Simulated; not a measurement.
# BiSb (model cell, started as NiAs type): a soft mode frozen in

Wanted: the energy along a soft mode of BiSb (model cell, started as NiAs type) and the structure at the end.

Calculated with an electronic-structure code; DFT PBEsol, scalar-relativistic, plane waves, PAW.

The structure was built from a prototype and need not be the compound's stable phase.

## (1) Set-up

The structure is hexagonal, space group P6_3/mmc (No. 194). The conventional cell has a = 4.349 Å, b = 4.349 Å, c = 7.722 Å, α = 90.00°, β = 90.00°, γ = 120.00°. Nearest to Bi lie 6 Sb at 3.17 Å. Sb has 6 Bi at 3.17 Å nearest. Farther neighbours are not listed.

## (2) Phonons on a q mesh

The cell comes from relaxations at this level that are not shown. The mesh has a single point along some directions, so zone-edge points there are not solved. Linear response on a 2×2×1 q mesh gives force constants as far as a supercell of that size would.

File input.yaml:

```yaml
crystal:
  lattice:
    - [4.3494389625, 0.0, 0.0]
    - [-2.1747194812, 3.7667246338, 0.0]
    - [0.0, 0.0, 7.7221516649]
  atoms:
    - { symbol: Bi, position: [0.0, 0.0, 0.0] }
    - { symbol: Bi, position: [0.0, 0.0, 0.5] }
    - { symbol: Sb, position: [0.3333333333, 0.6666666667, 0.25] }
    - { symbol: Sb, position: [0.6666666667, 0.3333333333, 0.75] }
kpoints:
  mp_grid: { grid: [10, 10, 6] }
hamiltonian:
  xc: pbesol
scf:
  occupations: { method: methfessel_paxton, width: 0.15 }
output:
  eigenvalues: true
phonons:
  method: dfpt
  qmesh: [2, 2, 1]
  temperatures: { t_max: 1000, t_step: 50 }
  qpath:
    path:
      - [[0.0, 0.0, 0.0], [0.5, 0.0, 0.0], [0.33333333, 0.33333333, 0.0], [0.0, 0.0, 0.0], [0.0, 0.0, 0.5], [0.5, 0.0, 0.5], [0.33333333, 0.33333333, 0.5], [0.0, 0.0, 0.5]]
      - [[0.5, 0.0, 0.5], [0.5, 0.0, 0.0]]
      - [[0.33333333, 0.33333333, 0.5], [0.33333333, 0.33333333, 0.0]]
    npoints: 10
```

On the command line:

```bash
$ dft run input.yaml --threads 4 --pin off --max-ram 7168MiB --backend cpu --events-out ev --progress --plain --runs-dir out
```

Numbers of over 12 decimals in the logs are rounded to 6 here.

The program printed:

```text
Engine: dft, aarch64-unknown-linux-gnu
Pseudopotentials: kind: paw
Pseudopotential: Bi, paw, valence charge 15, recommended cutoff 420 eV (normal), Bi.paw
Pseudopotential: Sb, paw, valence charge 15, recommended cutoff 420 eV (normal), Sb.paw
Functional definition: PBEsol
  exchange = pbesol_x
  correlation = pbesol_c
Crystal: 4 atoms, lattice volume = 126.513 Å³
Basis set: ecut = 420 eV, 2467 PW (Γ), exchange–correlation on 60×60×108 points (8 copies of the dense FFT grid, shifted against one another)
Bands: 36, of which v1, the nominal top of the filled ones, is band 30 counted from 1 (29 counted from 0)
Symmetry: 24 space group operations
k-points: 56 of 600
Non-local potential: Bi, projectors of the file, l = 0: 2, l = 1: 2, l = 2: 2, l = 3: 2
Non-local potential: Sb, projectors of the file, l = 0: 2, l = 1: 2, l = 2: 2, l = 3: 2
PAW form: soft (Blöchl's): semilocal exchange-correlation on the pseudo side does not see the compensation charge
PAW frozen core: Bi, regenerated for the run's functional, and the local potential with it (the file was generated under x = pbe(κ = 0.804, μ = 0.219515), c = pbe(β = 0.066725))
PAW frozen core: Sb, regenerated for the run's functional, and the local potential with it (the file was generated under x = pbe(κ = 0.804, μ = 0.219515), c = pbe(β = 0.066725))
PAW one-centre angular grid: Bi, 590 points (default); XC on 64 Gauss nodes
PAW one-centre angular grid: Sb, 590 points (default); XC on 64 Gauss nodes
Initial density: superposition of atomic densities (neutral atoms: chi_scale 0, normalization atom), corrected by the library's trained network
Initial wavefunctions: pseudopotential atomic-orbital guess
Functional: x = pbesol(κ = 0.804, μ = 0.123457), c = pbesol(β = 0.046)
SCF iter   1: F=—  HF=-37299.878275 eV  |F-HF|=—  |Δ(HF+E_count)|=         —  Δρ=2.16e-3  dr2=5.50e-3  ethr=1.77e-3  ⟨swp⟩=6.4  Hψ=8196  notcnv=0
preconditioner: auto → Kerker (q_TF=auto, 2.409 Å⁻¹)  [metal: Δε(μ)=0.008 eV  Ē_g=7.969 eV  σ=0.150 eV  W_gap=0.04  n_scr=34 (ndim 8)  ℏωp=14.8 eV  f_vac=0.000  D(μ)=2.26/eV (n_scr^D=10)]
SCF iter   2: F=—  HF=-37299.874177 eV  |F-HF|=—  |Δ(HF+E_count)|=   4.10e-3  S|Δr|=    0.00e0  Δρ=1.49e-3  dr2=2.32e-3  ethr=9.16e-6  ⟨swp⟩=2.2  Hψ=3595  notcnv=0
SCF iter   3: F=—  HF=-37299.874188 eV  |F-HF|=—  |Δ(HF+E_count)|=   1.09e-5  S|Δr|=    0.00e0  Δρ=7.95e-4  dr2=4.50e-4  ethr=3.86e-6  ⟨swp⟩=2.0  Hψ=3638  notcnv=0
SCF iter   4: F=—  HF=-37299.873910 eV  |F-HF|=—  |Δ(HF+E_count)|=   2.78e-4  S|Δr|=    0.00e0  Δρ=2.57e-4  dr2=5.04e-5  ethr=7.50e-7  ⟨swp⟩=2.0  Hψ=3630  notcnv=0
SCF iter   5: F=—  HF=-37299.873898 eV  |F-HF|=—  |Δ(HF+E_count)|=   1.24e-5  S|Δr|=    0.00e0  Δρ=3.83e-5  dr2=2.33e-6  ethr=8.41e-8  ⟨swp⟩=2.0  Hψ=3636  notcnv=0
SCF iter   6: F=—  HF=-37299.873903 eV  |F-HF|=—  |Δ(HF+E_count)|=   5.03e-6  S|Δr|=    0.00e0  Δρ=1.40e-5  dr2=2.28e-7  ethr=3.88e-9  ⟨swp⟩=2.1  Hψ=3578  notcnv=0
SCF iter   7: F=—  HF=-37299.873903 eV  |F-HF|=—  |Δ(HF+E_count)|=   7.40e-8  S|Δr|=    0.00e0  Δρ=2.62e-6  dr2=1.33e-8  ethr=3.79e-10  ⟨swp⟩=2.0  Hψ=3640  notcnv=0
SCF iter   8: F=—  HF=-37299.873903 eV  |F-HF|=—  |Δ(HF+E_count)|=   2.88e-9  S|Δr|=    0.00e0  Δρ=1.40e-6  dr2=2.50e-9  ethr=2.22e-11  ⟨swp⟩=2.0  Hψ=2524  notcnv=0
SCF iter   9: F=—  HF=-37299.873903 eV  |F-HF|=—  |Δ(HF+E_count)|=  2.47e-10  S|Δr|=    0.00e0  Δρ=8.59e-7  dr2=6.09e-10  ethr=4.17e-12  ⟨swp⟩=2.0  Hψ=3647  notcnv=0
SCF iter  10: F=—  HF=-37299.873903 eV  |F-HF|=—  |Δ(HF+E_count)|=  2.33e-10  S|Δr|=    0.00e0  Δρ=1.93e-7  dr2=3.15e-11  ethr=1.02e-12  ⟨swp⟩=2.0  Hψ=3569  notcnv=0
SCF iter  11: F=-37299.873903 eV  HF=-37299.873903 eV  |F-HF|=1.46e-11  |Δ(HF+E_count)|=  2.91e-11  S|Δr|=    0.00e0  Δρ=2.48e-8  dr2=4.43e-13  ethr=1.00e-12  ⟨swp⟩=9.6  Hψ=10506  notcnv=0
SCF 1 converged in 11 iterations: F = -37299.873903 eV  dr2 = 4.43e-13
  greatest PAW one-centre occupation: 0.996 electrons in one spin orbital (limit 2), on the Sb atom at site 3 (counted from 0), in its partial waves of l = 2
phonons: the bands overlap, so this run is a metal and interpolates without the dipole-dipole term. If the crystal is really an insulator or semiconductor, its LO-TO splitting is missing
NSCF: frozen V_eff on 56 k-points
NSCF: frozen V_eff on 172 k-points
DFPT response loops at q = (0, 0, 0) (fractional): preconditioner auto → Kerker (q_TF=auto, 2.409 Å⁻¹) (partly filled bands, converged f_vac=0.000); β = 1.00, the filter's whole step (`scf.mixing.beta` (0.50) is not read by the response loops under this deck's `scf.mixing.preconditioner`; to damp them name `kerker` or `kerker_dos`, under which they read `scf.mixing.beta`, and type it under 1.00, their step now; both keys bind the ground state too); Broyden in place of MSR1
NSCF: frozen V_eff on 344 k-points
DFPT response loops at q = (0, -0.5, 0) (fractional): mixed as the last ones told, above
SCF converged after 11 iterations
Stability not checked: this state was not tested for a lower state beside it, because cold or Methfessel-Paxton smearing, or corrected tetrahedra, fill the levels in a way that the test cannot read (fill_not_monotonic; see scf.lower_state_search)
Free energy (F): -37299.873903 eV
Harris-Foulkes:  -37299.873903 eV  (|F-HF|=1.46e-11)
Internal energy: -37299.870236 eV  (E = F + TS)
E sigma→0 (E₀):  -37299.872986 eV
Entropy (-TS):   -0.003667 eV (-0.917 meV/atom)
Fermi energy:    10.151993 eV
--- Per-component energies (eV) ---
  E_band       = -535.523160
  E_kinetic    = 1019.954894
  E_local      = -6201.001033  (includes V_loc(G=0)·N_el)
  E_nonlocal   = 1852.626065
  E_hartree    = 2418.679723
  E_xc         = -575.992728
  E_vxc        = -482.088630  (∫ρ·V_xc dr)
  E_paw        = -30018.042054  (= ΣΔE_a)
  E_vpaw       = -1562.372930  (= ΣTr[D̂ρ^β])
  E_aug_tail   = -0.000929  (compensation charges beyond the density's cutoff)
  E_ewald      = -5796.937392
  E_core_change = 0.843218  (= ΣΔE_core)
  E_smearing   = -0.003667  (= −TS)
  E_closure    = 0.000000  (closes the sum)
  Σ components = -37299.873903   (vs F -37299.873903, Δ=0.00e0)
--- Band table (eV; the first three rows and the last of 56) ---
  k-point 0: bands = [... 26 lower, 8.6370, 10.0613, 10.0613, 10.1742, 10.5387, 10.8589, 10.8589, 12.5074, ... 2 higher]
  k-point 1: bands = [... 26 lower, 8.6971, 9.7455, 9.8603, 9.8603, 11.0320, 11.0492, 11.0492, 12.3963, ... 2 higher]
  k-point 2: bands = [... 26 lower, 8.8728, 9.2508, 9.4980, 9.4980, 11.3975, 11.3975, 11.7148, 12.1185, ... 2 higher]
  k-point 55: bands = [... 26 lower, 7.1988, 7.1988, 9.1203, 9.1203, 9.8438, 9.8438, 13.6959, 13.6959, ... 2 higher]
--- Phonons (Γ-DFPT): 4 representative perturbations + reference (Σ response iterations 12) ---
  ASR residual: 3.929e-5 → 0.000e0 eV/Å²; symmetrization residual: 6.076e-5 eV/Å²
  ASR residual per site (eV/Å²): 2.74e-5 2.74e-5 3.93e-5 3.93e-5
  Γ frequencies (cm⁻¹): -76.92 0.00 0.00 0.00 45.60 45.60 89.34 89.34 102.06 102.06 103.89 122.65
--- Phonons (arbitrary-q DFPT): 2 irreducible q on the 2×2×1 mesh ---
  q = [0.0000, 0.0000, 0.0000] (star 1, of the zone-centre solve; hermiticity 2.44e-5, symmetrization 1.31e-10): -76.92 -0.00 0.00 0.00 45.60 45.60 89.34 89.34 102.06 102.06 103.89 122.65
  q = [0.0000, -0.5000, 0.0000] (star 3, 6 solved perturbations in 888 linear systems a pass and spin channel, the states on 172 of 600 k-point pairs; hermiticity 1.96e-5, symmetrization 3.16e-10): -34.77 11.60 15.50 39.01 64.00 65.06 83.14 84.41 98.79 105.45 105.98 106.19
  sum rule: each row above includes the acoustic sum rule's correction from the zone centre's row sums; it moved no ω² by more than (0.30 cm⁻¹)²
  mesh force constants: q→R imaginary residual 2.21e-17; ASR residual 3.929e-5 → 0.000e0 eV/Å²; symmetrization residual 3.997e-15 eV/Å²
  interpolated dispersion: 93 rows × 12 modes
  density of states and harmonic sums: on the 16×16×8 q-mesh, interpolated from the force constants of a 2×2×1 supercell (no non-analytic term)
  largest difference from the sums on the solved wave vectors: F 2.54e-1 eV, S 3.80e-4 and C_V 1.27e-4 eV/K
  zero-point energy: 0.051152 eV/cell   skipped modes (ω ≤ 0): 53, of them read as no rigid motion or as one in doubt: 50 (2.891e-1 modes/cell left out, lowest -76.92 cm⁻¹)   left out of the sums: 2.42e-2 of the cell's modes: C_V's classical limit lies that fraction below 3 k_B per atom; for a crystal, a wire or a layer, F and S can be off by more, and a phonons.interpolated_qmesh denser along its periods is the remedy for the sampling
```

Wall time 3.2 min (4 threads of Arm Neoverse V2, shared host); peak memory 2.2 GiB; 13 min of CPU time.

Reading the cycles: dr2 is the Hartree energy of the density residual (eV), the measure of convergence; HF is the Harris–Foulkes estimate of the energy, which meets the free energy F at convergence.

Numbers from this step:

| Quantity | Value |
| --- | --- |
| volume per atom | 31.63 Å³ |
| gap on the k-mesh | 0 eV |
| sum-rule residual before enforcement | 3.93e-5 eV/Å² |
| point group | 6/mmm |
| highest optical mode at the zone centre (no LO-TO term) | 122.7 cm⁻¹ |
| lowest optical zone-centre mode | -76.92 cm⁻¹ |
| lowest mode on the q mesh (acoustic modes at Γ apart) | -76.92 cm⁻¹ |
| highest frequency at a solved wavevector (no LO-TO term at Γ) | 122.7 cm⁻¹ |

Frequencies (cm⁻¹) solved at each irreducible wavevector; negative means imaginary. Frequencies by wavevector, by row:

```csv
q in reciprocal lattice units,star,mode 1,mode 2,mode 3,mode 4,mode 10,mode 11,mode 12
0 0 0,1,-76.9,0,0,0,102.1,103.9,122.7
0 -0.5 0,3,-34.8,11.6,15.5,39,105.5,106,106.2
```

Symmetry leaves 2 wavevectors to solve. The lowest mode among them, the acoustic zeros apart, lies at Γ and is imaginary, 76.9i cm⁻¹, so the energy falls along it.

## (3) The mode frozen in, largest atomic shift 0 Å

The mode followed lies at Γ with frequency 76.9i cm⁻¹, the softest among the wavevectors solved. At small amplitude the distorted cell has space group no. 186 by a symmetry search on the positions. The undistorted cell that holds it gives the zero of energy on the same k mesh.

input.yaml, the sections that differ from step 2:

```yaml
output:
  forces: true
  stress: true
  eigenvalues: true
# crystal, kpoints, hamiltonian, scf: as in step 2
# phonons: removed
```

The program printed:

```text
[...]
Crystal: 4 atoms, lattice volume = 126.513 Å³
Basis set: ecut = 420 eV, 2467 PW (Γ), exchange–correlation on 60×60×108 points (8 copies of the dense FFT grid, shifted against one another)
Bands: 36, of which v1, the nominal top of the filled ones, is band 30 counted from 1 (29 counted from 0)
Symmetry: 24 space group operations
[...]
k-points: 56 of 600
[...]
k-point 0: bands = [... 26 lower, 8.6370, 10.0613, 10.0613, 10.1743, 10.5387, 10.8590, 10.8590, 12.5074, ... 2 higher]
  k-point 1: bands = [... 26 lower, 8.6971, 9.7455, 9.8603, 9.8603, 11.0320, 11.0492, 11.0492, 12.3963, ... 2 higher]
  k-point 2: bands = [... 26 lower, 8.8728, 9.2509, 9.4980, 9.4980, 11.3975, 11.3975, 11.7148, 12.1185, ... 2 higher]
  k-point 55: bands = [... 26 lower, 7.1989, 7.1989, 9.1203, 9.1203, 9.8438, 9.8438, 13.6960, 13.6960, ... 2 higher]
[key lines of the parts left out:]
SCF converged after 7 iterations
Free energy (F): -37299.873903 eV
Fermi energy:    10.152022 eV
P = ⅓ Tr σ = 0.0033 GPa (0.033 kbar)
```

Elapsed: 3.8 s, on 4 threads; peak memory 0.54 GiB.

Numbers from this step:

```
pressure                         : 0.003309 GPa
energy from the undistorted cell : 0 meV/atom
```

The run ends at a pressure of 0.00 GPa.

## (4) The mode frozen in, largest atomic shift 0.14 Å

The atoms are moved along the unstable eigenvector, the largest shift by 0.14 Å, with the cell fixed.

input.yaml, the sections that differ from step 3:

```yaml
crystal:
  lattice:
    - [4.3494389625, 0.0, 0.0]
    - [-2.1747194812, 3.7667246338, 0.0]
    - [0.0, 0.0, 7.7221516649]
  atoms:
    - { symbol: Bi, position: [0.0, 0.0, -0.0105630368] }
    - { symbol: Bi, position: [0.0, 0.0, 0.4894369632] }
    - { symbol: Sb, position: [0.3333333333, 0.6666666667, 0.2681296621] }
    - { symbol: Sb, position: [0.6666666667, 0.3333333333, 0.7681296621] }
# kpoints, hamiltonian, scf, output: as in step 3
```

The program printed:

```text
[...]
Crystal: 4 atoms, lattice volume = 126.513 Å³
Basis set: ecut = 420 eV, 2467 PW (Γ), exchange–correlation on 60×60×108 points (8 copies of the dense FFT grid, shifted against one another)
Bands: 36, of which v1, the nominal top of the filled ones, is band 30 counted from 1 (29 counted from 0)
Symmetry: 12 space group operations
[...]
k-point 0: bands = [... 26 lower, 8.5981, 9.8500, 9.8500, 9.8935, 10.8269, 11.0465, 11.0465, 12.5032, ... 2 higher]
  k-point 1: bands = [... 26 lower, 8.6556, 9.6322, 9.7053, 9.7053, 11.1507, 11.1796, 11.1796, 12.3973, ... 2 higher]
  k-point 2: bands = [... 26 lower, 8.8230, 9.2150, 9.4003, 9.4003, 11.4682, 11.4682, 11.7478, 12.1331, ... 2 higher]
  k-point 55: bands = [... 26 lower, 7.2441, 7.2441, 8.9319, 8.9319, 10.1439, 10.1439, 13.7022, 13.7022, ... 2 higher]
[key lines of the parts left out:]
SCF converged after 7 iterations
Free energy (F): -37299.923569 eV
Fermi energy:    10.233181 eV
P = ⅓ Tr σ = 1.2187 GPa (12.187 kbar)
```

Wall time 6.1 s (4 threads); peak memory 0.51 GiB; 24 s of CPU time.

Numbers from this step:

| Item | Value |
| --- | --- |
| pressure | 1.219 GPa |
| energy from the undistorted cell | -12.65 meV/atom |

The energy, extrapolated to zero smearing, is -12.65 meV/atom against the undistorted cell.

The run ends at a pressure of 1.22 GPa, with forces up to 0.066 eV/Å.

## (5) Energy along the mode, all amplitudes (two of the runs are shown above)

An imaginary frequency means negative curvature, so the energy should fall and then rise again as anharmonic terms take over.

This step gave:

| Property | Result |
| --- | --- |
| depth at the lowest point sampled | 12.65 meV/atom |
| largest atomic shift at that point | 0.14 Å |

The energy from the parent by largest atomic shift:

```csv
largest atomic shift (Å),energy from the parent (meV/atom)
0.000,0
0.040,-1.71
0.080,-6.23
0.140,-12.7
0.220,-5.88
0.320,54.0
```

Displacement at unit largest shift by atom:

```csv
atom,x (Å),y (Å),z (Å),size
Bi1,0.00,0.00,-0.58,0.58
Bi2,0.00,0.00,-0.58,0.58
Sb3,0.00,0.00,1.00,1.00
Sb4,0.00,0.00,1.00,1.00
```

The lowest of the steps tried is at 0.14 Å, 12.7 meV/atom below the parent; the bottom of the well need not coincide with a step.

(Part 1 of 2 ends here.)

[Logs are printed without paths, hosts, clocks, repeated set-up lines and the standing remarks that a program may print on its own settings, such as how far it seeks lower states.]

[Hosts, paths, dates, database ids (printed as entryN), source tags and the programs' standing remarks are cut or masked in the printed files.]
